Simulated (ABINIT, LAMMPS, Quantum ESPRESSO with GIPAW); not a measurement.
# Melt-quench, DFT and GIPAW on a model amorphous hydroxylated silica, part 3 of 3

LAMMPS and Quantum ESPRESSO with GIPAW; PBE.

So far. Step 1 (Making the glass): After the quench: 2 Li replaced by H on a nearby anion, under-bonded ones first and one H each. Step 4 (Shieldings): The log counts up to 2 levels as not converged. The run carries empty bands, which converge last and don't enter the response; which levels are meant isn't printed.

### Step 5. NMR parameters atom by atom

To read the numbers as a spectroscopist would, each atom is sorted by its first and second neighbours.

To turn shieldings into shifts, lines fitted to measured solids are used. 29Si: δ = (302.9 − σ) / 1.311, zero at TMS, fitted to 7 measured sites in BaSiO3, Li2Si2O5, LiAlSi2O6, SiO2, SrLi2SiO4 and Zn4Si2O7(OH)2·H2O, with a scatter of 0.98 ppm (standard error over the points kept); 17O: δ = (262.7 − σ) / 1.179, zero at liquid water, fitted to 6 measured sites in Al2O3, Li2SO4·H2O, MgO and SiO2, with a scatter of 5.2 ppm (standard error over the points kept). Those crystals were relaxed in atoms and cell by pw.x. The σ that goes into the lines is σ_iso plus the shape term of a spherical sample, 7.0 ppm here. No line is used for 1H: fewer than four measured compounds were at hand. The silicon line rests on four-coordinate oxides alone. Of the shifts, some of 29Si (fitted from -108.5 to -68 ppm) lie beyond the fitted range, where the error can exceed the scatter.

The shieldings hold no macroscopic shape term. Neighbours count within bond cut-offs, each next neighbour once, also across a shared edge; Qn counts bridges to any network cation, and angles are those at anions between two network cations; modifiers count anions within a fixed reach (Li 2.6, Na and Ca 3.0, Sr 3.2, Ba 3.4, K 3.45 Å to O), and bonds to H stay out of an anion's mean; (×n) marks like atoms. Qn is a tetrahedron with n bridging anions; a number in brackets is a coordination number.

```tsv
atom	surroundings	further	mean bond (Å)	bridge angle (°)	σ_iso (ppm)	span (ppm)	δ_iso (ppm)
Si1	Q4	next 4 Si	1.629	148	439.8	19.4	-109.7
Si2	Q3	next 3 Si	1.636	137	413.8	58.6	-89.9
Si3	Q4	next 4 Si	1.630	144	433.7	27.1	-105.1
Si4	Q4	next 4 Si	1.635	146	434.8	32.2	-105.9
Si5	Q4	next 4 Si	1.616	153	442.1	13.3	-111.5
Si6	Q4	next 4 Si	1.625	144	435.3	27.7	-106.3
Si7	Q4	next 4 Si	1.631	137	425.9	37.0	-99.1
Si8	Q4	next 4 Si	1.640	139	427.9	15.8	-100.7
Si9	Q4	next 4 Si	1.624	142	431.2	11.8	-103.2
Si10	Q4	next 4 Si	1.623	155	443.7	13.0	-112.7
Si11	Q4	next 4 Si	1.632	142	430.9	50.2	-103.0
Si12	Q4	next 4 Si	1.626	138	425.2	18.6	-98.6
Si13	Q3	next 3 Si	1.639	128	409.4	33.0	-86.5
H14	H of Si-OH	next anion at 1.88 Å	0.981	-	18.44	22.1	-
H15	H of Si-OH	next anion at 1.84 Å	0.977	-	17.76	24.5	-
O16	bridging Si-O-Si	-	1.620	154	202.8	-	44.8
O17	bridging Si-O-Si	-	1.626	137	207.9	-	40.6
O18	bridging Si-O-Si	-	1.635	144	206.3	-	41.9
O19	bridging Si-O-Si	-	1.643	133	196.8	-	50.0
O20	bridging Si-O-Si	-	1.633	132	199.6	-	47.5
O21	bridging Si-O-Si	-	1.617	134	194.0	-	52.3
O22	bridging Si-O-Si	-	1.650	130	202.4	-	45.2
O23	bridging Si-O-Si	-	1.624	152	214.3	-	35.1
O24	bridging Si-O-Si	-	1.631	165	222.8	-	27.9
O25	bridging Si-O-Si	-	1.645	147	183.1	-	61.5
O26	Si-OH	-	1.650	-	209.7	-	39.0
O27	bridging Si-O-Si	-	1.644	124	193.3	-	52.9
O28	bridging Si-O-Si	-	1.639	129	202.1	-	45.5
O29	bridging Si-O-Si	-	1.614	149	209.4	-	39.3
O30	bridging Si-O-Si	-	1.640	128	204.4	-	43.5
O31	bridging Si-O-Si	-	1.635	156	213.2	-	36.0
O32	bridging Si-O-Si	-	1.631	140	200.5	-	46.8
O33	bridging Si-O-Si	-	1.621	141	212.8	-	36.3
O34	Si-OH	-	1.622	-	230.3	-	21.5
O35	bridging Si-O-Si	-	1.633	140	212.2	-	36.9
O36	bridging Si-O-Si	-	1.628	138	191.8	-	54.2
O37	bridging Si-O-Si	-	1.623	137	205.8	-	42.3
O38	bridging Si-O-Si	-	1.621	158	210.0	-	38.8
O39	bridging Si-O-Si	-	1.613	153	209.0	-	39.6
O40	bridging Si-O-Si	-	1.628	155	212.3	-	36.8
O41	bridging Si-O-Si	-	1.604	167	213.1	-	36.1
O42	bridging Si-O-Si	-	1.641	130	197.6	-	49.2
```

Gathered by surroundings (P_Q = |C_Q| (1 + η²/3)^½):

```tsv
nucleus	surroundings	atoms	scale	mean (ppm)	range (ppm)	mean P_Q (MHz)
29Si	Q3	2	δ_iso	-88.2	-89.9 to -86.5	-
29Si	Q4	11	δ_iso	-105.1	-112.7 to -98.6	-
1H	H of Si-OH	2	σ_iso	18.10	17.76 to 18.44	-
17O	bridging Si-O-Si	25	δ_iso	43.2	27.9 to 61.5	-
17O	Si-OH	2	δ_iso	30.2	21.5 to 39.0	-
```

Simulated spectrum: 29Si MAS at 15 kHz, 7.05 T (59.7 MHz), lines broadened by 2 ppm; rigid lattice, with dipolar and J couplings left out.

δ (ppm), intensity and a bar:
```
    -77.5       0.00 
    -78.8       0.00 
    -80.0       0.00 
    -81.3       0.00 
    -82.6       0.01 
    -83.8       0.01 
    -85.1       0.10 ###
    -86.4       0.38 ###########
    -86.6       0.39 ############
    -87.6       0.19 ######
    -88.9       0.21 ######
    -89.9       0.39 ############
    -90.2       0.37 ###########
    -91.4       0.09 ###
    -92.7       0.02 #
    -94.0       0.02 
    -95.2       0.02 #
    -96.5       0.06 ##
    -97.8       0.36 ###########
    -99.0       0.81 ########################
   -100.3       0.61 ##################
   -101.6       0.44 #############
   -102.8       0.81 ########################
   -103.2       0.85 ##########################
   -104.1       0.67 ####################
   -105.4       0.94 ############################
   -105.8       1.00 ##############################
   -106.6       0.73 ######################
   -107.9       0.20 ######
   -109.2       0.37 ###########
   -110.4       0.48 ##############
   -111.7       0.62 ##################
   -112.0       0.62 ###################
   -113.0       0.47 ##############
   -114.3       0.10 ###
   -115.5       0.02 #
   -116.8       0.01 
   -118.1       0.01 
   -119.3       0.00 
   -120.6       0.00 
   -121.8       0.00
```

Well-separated maxima, weaker and overlapping ones left out (ppm: height): -86.6: 0.39, -89.9: 0.39, -99.0: 0.81, -103.2: 0.85, -105.8: 1.00, -112.0: 0.62.

### Step 6. Results

- non-bridging anions (with OH) per network cation: 0.15
- 29Si in Q3: 2 atoms, mean δ_iso -88.2 ppm
- 29Si in Q4: 11 atoms, mean δ_iso -105.1 ppm
- 1H, H of Si-OH: 2 atoms, mean σ_iso 18.10 ppm
- 17O, bridging Si-O-Si: 25 atoms, mean δ_iso 43.2 ppm
- 17O, Si-OH: 2 atoms, mean δ_iso 30.2 ppm

The 42 atoms fall into 5 classes of surroundings; 29Si covers δ_iso -112.7 to -86.5 ppm over Q3 and Q4. The mean 29Si shift falls with the number of bridging anions, by 17 ppm per bridge from Q3 to Q4, the order on which Qn assignments rest, though with so few atoms angles weigh in as well. Over the 11 sites of class Q4, δ_iso falls with the mean bridging angle, by 0.80 ppm for each degree (correlation -0.98). The cell grew by 0.2 % in volume. Not shown: 1 further run without a result: ABINIT reached its time limit. A cell this small, quenched at 20 K/ps, samples local units but gives no reliable shares of them. The protons were placed by hand on the quenched network, which was not melted with them. Shieldings of H without the shape term lie 7.0 ppm below those of a spherical sample. Hydrogen's values are less sure: it is a fixed classical nucleus here, and the bulk susceptibility matters on its narrow scale. The response used a single k-point, (¼, ¼, ¼). In tests on three oxide cells of about 25 atoms that left errors of 1 to 3.5 ppm on Si and Al, under 1 ppm on B, Li and H and 5 to 12 ppm on O (r.m.s., against a shifted 2×2×2 mesh); other nuclei were not tested. Spans missed by up to 10 ppm on Si and Al and by tens of ppm on O, so none are given for anions.

Wall times in the study that this comes from, which may hold more runs than are used here (42 atoms), on shared hosts:

| program | run | level | formula | k-mesh | cutoff | hardware | wall time |
| --- | --- | --- | --- | --- | --- | --- | --- |
| Quantum ESPRESSO's pw.x | cell relaxation | PBE-D3(BJ) | Si13H2O27 | 1×1×1 | 50 Ry | 8 MPI ranks of Arm Neoverse N1 | 67 min |
| Quantum ESPRESSO's pw.x | SCF | PBE | Si13H2O27 | 1×1×1 | 50 Ry | 8 MPI ranks of Arm Neoverse N1 | 6.1 min |
| Quantum ESPRESSO's gipaw.x | NMR shieldings | PBE | Si13H2O27 | 1×1×1 | 50 Ry | 8 MPI ranks of Arm Neoverse N1 | 27 min |

Each time is that of one step. Some steps read the files of earlier runs, which need not all be listed here.

[Banner, clock, file and message-heading lines were taken out of the pw.x and gipaw.x logs.]

[Logs are printed without paths, hosts, clocks, repeated set-up lines and the standing remarks that a program may print on its own settings, such as how far it seeks lower states.]

[Hosts, paths, dates, database ids (printed as entryN), source tags and the programs' standing remarks are cut or masked in the printed files.]

[Where a shifted k mesh is named, it is that of the shielding runs; field gradients and relaxations by the unnamed code can have run on the unshifted mesh.]

[This study's Quantum ESPRESSO runs used a patched development version (8.0dev).]
